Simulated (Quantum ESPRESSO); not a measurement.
# SiO2 (Stishovite, P4_2/mnm): the Si K absorption edge, part 2 of 3

Aim: the near-edge shape at the Si K edge of SiO2 (Stishovite, P4_2/mnm), and what the core hole does to it.

Quantum ESPRESSO 7.5; X-ray absorption near-edge structure, plane-wave PAW PBE, one-electron final states by a Lanczos continued fraction.

So far. Step 2 (Ground state of the crystal): The mesh shows a gap of 5.62 eV, so the hole is first treated in a charged cell, without the excited electron. Step 3 (Spectrum without a core hole, Si atom 1): Main maxima below 24 eV (height): 6.8 eV (1.92), 8.1 eV (2.14), 17.0 eV (0.67) and 19.8 eV (0.88). A K edge sees empty p states on the absorber.

## 6. The atom with a core hole

Level of this step: all-electron atom with a core hole and its PAW potential, PBE, scalar-relativistic (Quantum ESPRESSO).

The frozen core must hold the hole, so the absorber gets a data set of its own.

File Si.pbe-nl-kjpaw-1sch.ld1.in:

```
&input
   title='Si', zed=14., rel=1, iswitch=3, dft='PBE',
   config='1s1 2s2 2p6 3s2 3p3 3d-1'
/
&inputp
   file_pseudopw='Si.pbe-nl-kjpaw-1sch.UPF', author='',
   lpaw=.true.,
   pseudotype=3,
   lloc=2,
   which_augfun='PSQ',
   rmatch_augfun_nc=.true.,
   nlcc=.true.,
   new_core_ps=.true.,
   rcore=1.4,
   tm=.true.,
   zval=5,
   lgipaw_reconstruction=.true., use_paw_as_gipaw=.true.
/
5
3S  1  0  2.00  0.00  1.60  1.80  0.0
3S  1  0  0.00  6.00  1.60  1.80  0.0
3P  2  1  3.00  0.00  1.60  1.80  0.0
3P  2  1  0.00  6.00  1.60  1.80  0.0
3D  3  2  0.00  0.10  1.70  1.70  0.0
```

The run is started by

```bash
$ ld1.x < Si.pbe-nl-kjpaw-1sch.ld1.in > Si.pbe-nl-kjpaw-1sch.ld1.out
```

Log:

```text
     [... banner and references ...]
PAW data will be used for GIPAW calculation
     --------------------------- All-electron run ----------------------------

     Si
     scalar relativistic calculation

     atomic number is 14.00
     dft =PBE   lsd =0 sic =0 latt =0  beta=0.20 tr2=1.0E-14
     Exchange-correlation= PBE
                           (   1   4   3   4   0   0   0)
     mesh =1141 r(mesh) = 100.57892 a.u. xmin = -7.00 dx = 0.01250
     1 Ry =  13.60569312 eV, c = 137.03599908

     n l     nl                  e(Ry)          e(Ha)          e(eV)
     1 0     1S 1( 1.00)      -141.6318       -70.8159     -1926.9989
     2 0     2S 1( 2.00)       -12.2002        -6.1001      -165.9918
     2 1     2P 1( 6.00)        -9.2040        -4.6020      -125.2271
[...]
final scf error:  5.6E-15 reached in  26 iterations

     Etot =    -443.570383 Ry,    -221.785191 Ha,   -6035.082506 eV

     Ekin =     444.221588 Ry,     222.110794 Ha,    6043.942600 eV
     Encl =   -1082.780618 Ry,    -541.390309 Ha,  -14731.980806 eV
     Eh   =     229.116508 Ry,     114.558254 Ha,    3117.288903 eV
     Exc  =     -34.127861 Ry,     -17.063930 Ha,    -464.333203 eV

     normalization and overlap integrals

     s(1S/1S) =  1.000000  <r> =   0.1089  <r2> =    0.0159  r(max) =   0.0714
     s(1S/2S) = -0.000849
     s(1S/3S) = -0.000249
     s(2S/2S) =  1.000000  <r> =   0.5352  <r2> =    0.3413  r(max) =   0.4321
     s(2S/3S) = -0.000131
     s(2P/2P) =  1.000000  <r> =   0.4869  <r2> =    0.2971  r(max) =   0.3582
     s(2P/3P) = -0.000092
     s(3S/3S) =  1.000000  <r> =   1.9395  <r2> =    4.3785  r(max) =   1.6055
     s(3P/3P) =  1.000000  <r> =   2.3597  <r2> =    6.7042  r(max) =   1.8193

[...]
final scf error:  5.6E-15 reached in  26 iterations

     Etot =    -443.570383 Ry,    -221.785191 Ha,   -6035.082506 eV

     Ekin =     444.221588 Ry,     222.110794 Ha,    6043.942600 eV
     Encl =   -1082.780618 Ry,    -541.390309 Ha,  -14731.980806 eV
     Eh   =     229.116508 Ry,     114.558254 Ha,    3117.288903 eV
     Exc  =     -34.127861 Ry,     -17.063930 Ha,    -464.333203 eV

     normalization and overlap integrals

     s(1S/1S) =  1.000000  <r> =   0.1089  <r2> =    0.0159  r(max) =   0.0714
     s(1S/2S) = -0.000849
     s(1S/3S) = -0.000249
     s(2S/2S) =  1.000000  <r> =   0.5352  <r2> =    0.3413  r(max) =   0.4321
     s(2S/3S) = -0.000131
     s(2P/2P) =  1.000000  <r> =   0.4869  <r2> =    0.2971  r(max) =   0.3582
     s(2P/3P) = -0.000092
     s(3S/3S) =  1.000000  <r> =   1.9395  <r2> =    4.3785  r(max) =   1.6055
     s(3P/3P) =  1.000000  <r> =   2.3597  <r2> =    6.7042  r(max) =   1.8193

     ------------------------ End of All-electron run ------------------------

     ---------------------- Testing the pseudopotential ----------------------

     Si
     scalar relativistic calculation

     atomic number is 14.00   valence charge is  5.00
     dft = SLA  PW   PBX  PBC   lsd =0 sic =0 latt =0  beta=0.20 tr2=1.0E-14
     mesh =1141 r(mesh) = 100.57892 xmin = -7.00 dx = 0.01250

     n l     nl             e AE (Ry)        e PS (Ry)    De AE-PS (Ry)
     1 0     3S   1( 2.00)       -0.98180       -0.98180        0.00000
     2 1     3P   1( 3.00)       -0.41291       -0.41292        0.00000

     eps = 4.0E-15  iter =  3

     Etot =    -443.570383 Ry,    -221.785191 Ha,   -6035.082506 eV
     Etotps =   -43.211068 Ry,     -21.605534 Ha,    -587.916533 eV

     Ekin =      16.785894 Ry,       8.392947 Ha,     228.383721 eV
     Encl =     -36.253248 Ry,     -18.126624 Ha,    -493.250568 eV
     Ehrt =      10.384145 Ry,       5.192073 Ha,     141.283495 eV
     Ecxc =     -34.127859 Ry,     -17.063930 Ha,    -464.333180 eV
     (Ecc =      -1.370119 Ry,      -0.685059 Ha,     -18.641412 eV)

     ---------------------- End of pseudopotential test ----------------------
```

Elapsed: 0.64 s, on 1 MPI rank of Arm Neoverse V2, shared host; peak memory 0.12 GiB.

Removing the core electron and adding it to the valence shell costs the free atom 1851.8 eV.

## 7. Supercell with FCH, Si atom 1

The holes are 5.0 Å apart. The excited electron is left out and a uniform background balances the charge.

File scf.in:

```
&control
   calculation='scf', prefix='x', pseudo_dir='../pp', outdir='tmp', tprnfor=.true.
/
&system
   ibrav=0, nat=12, ntyp=3, nbnd=36
   ecutwfc=47, ecutrho=360
   occupations='fixed'
   tot_charge=1
/
&electrons
   conv_thr=1.2e-07, electron_maxstep=120
   mixing_beta=0.5
/
ATOMIC_SPECIES
Sih 1.0 Si.pbe-nl-kjpaw-1sch.UPF
Si 1.0 Si.pbe-nl-kjpaw.UPF
O 1.0 O.pbe-n-kjpaw.UPF
CELL_PARAMETERS angstrom
  4.17730000 0.00000000 2.66520000
  0.00000000 4.17730000 2.66520000
  0.00000000 -4.17730000 2.66520000
ATOMIC_POSITIONS crystal
Sih  0.50000000 0.25000000 0.75000000
Si   0.50000000 0.75000000 0.25000000
Si   0.00000000 0.00000000 0.00000000
Si   0.00000000 0.50000000 0.50000000
O    0.80590000 0.94410000 0.75000000
O    0.80590000 0.44410000 0.25000000
O    0.69410000 0.00000000 0.30590000
O    0.69410000 0.50000000 0.80590000
O    0.19410000 0.55590000 0.75000000
O    0.19410000 0.05590000 0.25000000
O    0.30590000 0.00000000 0.69410000
O    0.30590000 0.50000000 0.19410000
K_POINTS automatic
5 5 5 0 0 0
```

The run is started by

```bash
$ OMP_NUM_THREADS=1 mpirun --oversubscribe --bind-to none -np 8 pw.x -nk 8 -in scf.in > scf.out
```

Log:

```text
     [... banner and references ...]
[banner, memory and clock lines left out]
using ibrav=0 with symmetry is DISCOURAGED, use correct ibrav instead

     G-vector sticks info

     bravais-lattice index     =            0
     lattice parameter (alat)  =       9.3638  a.u.
     unit-cell volume          =     627.6936 (a.u.)^3
     number of atoms/cell      =           12
     number of atomic types    =            3
     number of electrons       =        64.00
     number of Kohn-Sham states=           36
     kinetic-energy cutoff     =      47.0000  Ry
     charge density cutoff     =     360.0000  Ry
     scf convergence threshold =      1.2E-07
     mixing beta               =       0.5000
     number of iterations used =            8  plain     mixing
     Exchange-correlation= SLA  PW   PBX  PBC
                           (   1   4   3   4   0   0   0)

     celldm(1)=   9.363803  celldm(2)=   0.000000  celldm(3)=   0.000000
     celldm(4)=   0.000000  celldm(5)=   0.000000  celldm(6)=   0.000000

     crystal axes: (cart. coord. in units of alat)
               a(1) = (   0.843029   0.000000   0.537869 )
               a(2) = (   0.000000   0.843029   0.537869 )
               a(3) = (   0.000000  -0.843029   0.537869 )

     reciprocal axes: (cart. coord. in units 2 pi/alat)
               b(1) = (  1.186199  0.000000 -0.000000 )
               b(2) = ( -0.593100  0.593100  0.929595 )
               b(3) = ( -0.593100 -0.593100  0.929595 )

     PseudoPot. #1 for Si:     Pseudo is Projector augmented-wave + core cor, Zval =  5.0

     PseudoPot. #2 for Si:     Pseudo is Projector augmented-wave + core cor, Zval =  4.0

     ../pp/O.pbe-n-kjpaw.UPF
[...]
Davidson diagonalization with overlap
     ethr =  2.14E-09,  avg # of iterations = 12.1

     total energy              =    -518.92057667 Ry
     estimated scf accuracy    <       0.00000515 Ry

     iteration # 12     ecut=    47.00 Ry     beta= 0.50
     Davidson diagonalization with overlap
     ethr =  2.14E-09,  avg # of iterations =  5.1

     End of self-consistent calculation

          k = 0.0000 0.0000 0.0000 (  3411 PWs)   bands (ev):

   -12.2107  -9.3278  -8.8253  -8.6293  -8.4968  -8.1124  -7.9387  -7.3302
    -1.7183  -0.1907   0.0678   1.8778   2.6448   3.5149   4.1747   4.5058
     4.9224   5.1757   5.8838   5.9191   6.0929   6.1344   7.1765   7.7004
     8.0406   8.6917   8.8752   8.9720   9.2296   9.7172   9.9169  10.7180
    13.9702  17.1457  17.3829  17.4178

     [... bands of 26 further k-points ...]

     highest occupied, lowest unoccupied level (ev):    10.7180   13.9702

!    total energy              =    -518.92057760 Ry
     total all-electron energy =     -3390.092609 Ry
     estimated scf accuracy    <       0.00000008 Ry

     The total energy is the sum of the following terms:
     one-electron contribution =     -22.90242737 Ry
     hartree contribution      =      63.02115231 Ry
     xc contribution           =     -80.58002850 Ry
     ewald contribution        =    -262.12526110 Ry
     one-center paw contrib.   =    -216.33401294 Ry

     convergence has been achieved in  12 iterations

     Forces acting on atoms (cartesian axes, Ry/au):

     atom    1 type  1   force =     0.00000000    0.00000000   -0.00000000
     atom    2 type  2   force =    -0.00000000    0.00000000    0.00000000
     atom    3 type  2   force =    -0.00000000    0.00000000    0.06812196
[...]
atom   11 type  3   force =     0.03134748    0.03134748    0.05355360
     atom   12 type  3   force =     0.03134748    0.03134748   -0.05355360

     Total force =     0.180399     Total SCF correction =     0.000769

     XML data file, charge density, pseudopotentials, collected wavefunctions
```

Elapsed: 26 s, on 8 MPI ranks; peak memory 0.12 GiB; 3.4 min of CPU time.

Energy with the hole: -46124.560 eV, cores included.

## 8. Spectrum with FCH, Si atom 1

The Lanczos recursion gives the spectrum without computing empty bands; each polarisation needs a run of its own on the full k mesh. xe0 is set between filled and empty states, and states below it are cut. The file of filecore holds the core orbital, taken from the hole-free data set.

File xspectra.in:

```
&input_xspectra
   calculation='xanes_dipole', edge='K'
   prefix='x', outdir='tmp', xiabs=1, xe0=12.3441
   xonly_plot=.false., x_save_file='xanes.sav'
   xniter=3000, xcheck_conv=20, xerror=0.005
   xcoordcrys=.false., xepsilon(1)=1, xepsilon(2)=0, xepsilon(3)=0
/
&plot
   xnepoint=413, xemin=-10, xemax=45, terminator=.true., cut_occ_states=.true.
   xgamma=0.4
/
&pseudos
   filecore='../Si.wfc'
/
&cut_occ
   cut_desmooth=0.1, cut_stepl=0.05, cut_stepu=0.05, cut_ierror=1e-5
/
6 6 6 0 0 0
```

xspectra_1.in, as its differences from xspectra.in of step 8:

```diff
@@ -5,3 +5,3 @@
    xniter=3000, xcheck_conv=20, xerror=0.005
-   xcoordcrys=.false., xepsilon(1)=1, xepsilon(2)=0, xepsilon(3)=0
+   xcoordcrys=.false., xepsilon(1)=0, xepsilon(2)=0, xepsilon(3)=1
 /
```

The run is started by

```bash
$ OMP_NUM_THREADS=1 mpirun --oversubscribe --bind-to none -np 8 xspectra.x -nk 8 -in xspectra.in > xspectra.out
```

Log:

```text
     [... banner and references ...]
Reading input_file

     calculation: xanes_dipole

     xepsilon  [cartesian coordinates]:   1.000000   0.000000   0.000000

     xonly_plot: FALSE
        => complete calculation: Lanczos + spectrum plot

     filecore (core-wavefunction file): ../Si.wfc

     main plot parameters:
        cut_occ_states: TRUE
        gamma_mode:  constant
        -> using xgamma [eV]:  0.40
        xemin [eV]: -10.00
        xemax [eV]:  45.00
        xnepoint:  413
        xe0 [eV]:  12.344100 (energy zero read in input file)

     WARNING: variable ef_r is obsolete

                      Reading SCF save directory: x.save

     tmp/x.save/

     Exchange-correlation= PBE
                           (   1   4   3   4   0   0   0)

     G-vector sticks info

                           Getting the Fermi energy

     From SCF save directory:
        ehomo [eV]:   10.7180 (highest occupied level)
        elumo [eV]:   13.9702 (lowest occupied level)
        ef    [eV]:   10.7180

     -> ef (in eV) will be written in x_save_file

                           Energy zero of the spectrum

     -> ef will NOT be used as energy zero of the spectrum
       (because xe0 read in input file)

     G-vector sticks info

     bravais-lattice index     =            0
     lattice parameter (alat)  =       9.3638  a.u.
     unit-cell volume          =     627.6936 (a.u.)^3
     number of atoms/cell      =           12
     number of atomic types    =            3
     number of electrons       =        64.00
     number of Kohn-Sham states=           36
     kinetic-energy cutoff     =      47.0000  Ry
     charge density cutoff     =     360.0000  Ry
     Exchange-correlation= PBE
                           (   1   4   3   4   0   0   0)

     celldm(1)=   9.363803  celldm(2)=   0.000000  celldm(3)=   0.000000
     celldm(4)=   0.000000  celldm(5)=   0.000000  celldm(6)=   0.000000

     crystal axes: (cart. coord. in units of alat)
               a(1) = (   0.843029   0.000000   0.537869 )
               a(2) = (   0.000000   0.843029   0.537869 )
               a(3) = (   0.000000  -0.843029   0.537869 )

     reciprocal axes: (cart. coord. in units 2 pi/alat)
               b(1) = (  1.186199  0.000000 -0.000000 )
               b(2) = ( -0.593100  0.593100  0.929595 )
               b(3) = ( -0.593100 -0.593100  0.929595 )

     PseudoPot. #1 for Si:     Pseudo is Projector augmented-wave + core cor, Zval =  5.0

     PseudoPot. #2 for Si:     Pseudo is Projector augmented-wave + core cor, Zval =  4.0

     ../pp/O.pbe-n-kjpaw.UPF
     Pseudo is Projector augmented-wave + core cor, Zval =  6.0
     Shape of augmentation charge: PSQ
     Using radial grid of 1095 points,  4 beta functions with:
                l(1) =   0
                l(2) =   0
                l(3) =   1
                l(4) =   1
     Q(r) pseudized with 0 coefficients

     atomic species   valence    mass     pseudopotential
     Sih               5.00     1.00000     Si( 1.00)
     Si                4.00     1.00000     Si( 1.00)
     O                 6.00     1.00000     O ( 1.00)

      8 Sym. Ops., with inversion, found

   Cartesian axes

     site n.     atom                  positions (alat units)
         1        Sih    tau(   1) = (   0.4215143  -0.4215143   0.8068033  )
         2        Si     tau(   2) = (   0.4215143   0.4215143   0.8068033  )
         3        Si     tau(   3) = (   0.0000000   0.0000000   0.0000000  )
         4        Si     tau(   4) = (   0.0000000   0.0000000   0.5378689  )
         5        O      tau(   5) = (   0.6793967   0.1636318   1.3446722  )
         6        O      tau(   6) = (   0.6793967   0.1636318   0.8068033  )
         7        O      tau(   7) = (   0.5851461  -0.2578824   0.5378689  )
         8        O      tau(   8) = (   0.5851461  -0.2578824   1.0757377  )
         9        O      tau(   9) = (   0.1636318  -0.1636318   0.8068033  )
        10        O      tau(  10) = (   0.1636318  -0.1636318   0.2689344  )
        11        O      tau(  11) = (   0.2578824  -0.5851461   0.5378689  )
        12        O      tau(  12) = (   0.2578824   0.2578824   0.5378689  )

     number of k points=   216

     Number of k-points >= 100: set verbosity='high' to print them.

     Dense  grid:    72539 G-vectors     FFT dimensions: (  60,  60,  60)

     Smooth grid:    27345 G-vectors     FFT dimensions: (  45,  48,  48)

     The potential is recalculated from file :
     tmp/x.save/charge-density

     Starting wfcs are   48 atomic wfcs
     Checking if some PAW data can be deallocated...

               Reading core wavefunction file for the absorbing atom

     ../Si.wfc successfully read

                              Attributing the PAW radii
                     for the absorbing atom [units: Bohr radius]

        PAW proj 1: r_paw(l= 0)= 2.70  (1.5*r_cut)
        PAW proj 2: r_paw(l= 0)= 2.70  (1.5*r_cut)
        PAW proj 3: r_paw(l= 1)= 2.70  (1.5*r_cut)
        PAW proj 4: r_paw(l= 1)= 2.70  (1.5*r_cut)

        NB: The calculation will not necessary use all these r_paw values.
            - For a edge in the electric-dipole approximation,
              only the r_paw(l=1) values are used.
            - For a K edge in the electric-quadrupole approximation,
              only the r_paw(l=2) values are used.

            - For a L2 or L3 edge in the electric-quadrupole approximation,

              all projectors (s, p and d) are used.

                          Starting XANES calculation
                     in the electric dipole approximation

     Method of calculation based on the Lanczos recursion algorithm
        - STEP 1: Construction of a kpoint-dependent Lanczos basis,
          in which the Hamiltonian is tridiagonal (each 'iter'
          corresponds to the calculation of one more Lanczos vector)
        - STEP 2: Calculation of the cross-section as a continued fraction
          averaged over the k-points.

     ... Begin STEP 1 ...

        Radial transition matrix element(s) used in the calculation of the
        initial vector of the Lanczos basis (|tilde{phi}_abs> normalized)
        | For PAW proj. (l=1) #1: radial matrix element =   0.023507473
        | For PAW proj. (l=1) #2: radial matrix element =   0.035418602

NB: the    27 k-point are not all listed below because npool=  8
        |-------------------------------------------------------------
        ! k-point #     1:  ( 0.0000,  0.0000,  0.0000),  0.0093,   1
        |-------------------------------------------------------------
 okvan= T
        |   Norm of the initial Lanczos vector: 0.27427697E-01
        |   Estimated error at iter     20:   1.00847944
        |   Estimated error at iter     40:   0.43243826
        |   Estimated error at iter     60:   0.29746436
        |   Estimated error at iter     80:   0.30014965
        |   Estimated error at iter    100:   0.26407388
[...]
!   => CONVERGED at iter    200 with error=  0.00140938
        |-------------------------------------------------------------
        ! k-point #     2:  (-0.0988, -0.0988,  0.1549),  0.0093,   1
        |-------------------------------------------------------------
 okvan= T
        |   Norm of the initial Lanczos vector: 0.27427707E-01
[...]
!   => CONVERGED at iter    400 with error=  0.00392640
        |-------------------------------------------------------------
     [... 24 further k-points ...]
        ! k-point #    27:  (-0.5931,  0.1977,  0.9296),  0.0093,   1
        |-------------------------------------------------------------
 okvan= T
        |   Norm of the initial Lanczos vector: 0.27427731E-01
[...]
|   Estimated error at iter    280:   0.02399906
        |   Estimated error at iter    300:   0.01016028
        |   Estimated error at iter    320:   0.00807412
        !   => CONVERGED at iter    340 with error=  0.00262201

     Results of STEP 1 successfully written in x_save_file
     x_save_file name:
     ->  xanes.sav
     x_save_file version:  2

     ... End STEP 1 ...

     ... Begin STEP 2 ...

     The spectrum is calculated using the following parameters:
        xe0 [eV]:   12.3441
        the occupied states are elimintate from the spectrum
        xemin [eV]: -10.00
        xemax [eV]:  45.00
        xnepoint:  413
        constant broadening parameter [eV]:    0.400
        Core level energy [eV]:  -1839.
         (from electron binding energy of neutral atoms in X-ray data booklet)

     Cross-section successfully written in xanes.dat

     ... End STEP 2 ...

                                END JOB XSpectra
```

Elapsed: 71 s, on 8 MPI ranks; peak memory 0.09 GiB; 9.5 min of CPU time.

The Si K spectrum, Si atom 1, full core hole (charged cell) (energy from the lowest empty level; intensity scaled to a mean of 1 over the first 20 eV; the points at xe0, where the cut of filled states can leave a spike, are interpolated; polarised curves are means over the symmetry-equivalent atoms):

```csv
E (eV),isotropic,ε ⊥ c,ε ∥ c
-2.0,0.04,0.05,0.04
-1.0,0.06,0.06,0.05
0.0,0.09,0.10,0.07
1.0,0.17,0.21,0.11
2.0,0.30,0.36,0.18
3.0,0.74,0.88,0.45
4.0,2.69,3.16,1.75
5.0,3.40,4.04,2.12
6.0,3.46,3.60,3.18
7.0,1.90,0.97,3.76
8.0,1.08,0.78,1.67
9.0,0.93,0.67,1.45
10.0,0.90,0.87,0.96
11.0,0.70,0.58,0.93
12.0,0.59,0.49,0.78
13.0,0.42,0.35,0.55
14.0,0.49,0.41,0.66
15.0,0.41,0.36,0.51
16.0,0.41,0.35,0.51
17.0,0.34,0.35,0.33
18.0,0.37,0.42,0.28
19.0,0.45,0.53,0.29
20.0,0.49,0.56,0.36
21.0,0.48,0.53,0.37
22.0,0.52,0.54,0.47
23.0,0.45,0.47,0.41
24.0,0.46,0.51,0.35
25.0,0.50,0.47,0.54
26.0,0.51,0.49,0.56
27.0,0.49,0.53,0.39
28.0,0.38,0.41,0.32
29.0,0.41,0.38,0.47
30.0,0.54,0.52,0.59
31.0,0.45,0.48,0.39
32.0,0.37,0.38,0.34
```

Main maxima below 24 eV (height): 5.6 eV (3.94), 14.0 eV (0.49) and 19.5 eV (0.52). 

The hole costs E(hole) − E(ground) = 1842.59 eV, and the lowest empty level of the hole cell lies at 13.97 eV, which puts the zero at 1856.56 eV. One term is added: -14.97 eV, since the hole is spin-paired here and a spin-polarised one costs that much less in the free atom (computed apart). The photon energy is then 1841.59 eV. The tabulated edge of the element is 1839 eV. The functional and the charged cell's background leave an error of a few eV in such absolute values.

(Continued in part 3 of 3.)

[Banner, clock and machine lines of the logs are left out without a mark of their own.]

[Logs are printed without paths, hosts, clocks, repeated set-up lines and the standing remarks that a program may print on its own settings, such as how far it seeks lower states.]

[Hosts, paths, dates, database ids (printed as entryN), source tags and the programs' standing remarks are cut or masked in the printed files.]

[Lists of maxima count a maximum above −3 eV only where it reaches 4 % of the highest in the window and stands out from its surroundings by 2 % of it (1.5 % where it reaches 55 %); shoulders and weaker maxima are passed over, and of the rest the first, up to two pre-edge ones and the few strongest are named.]
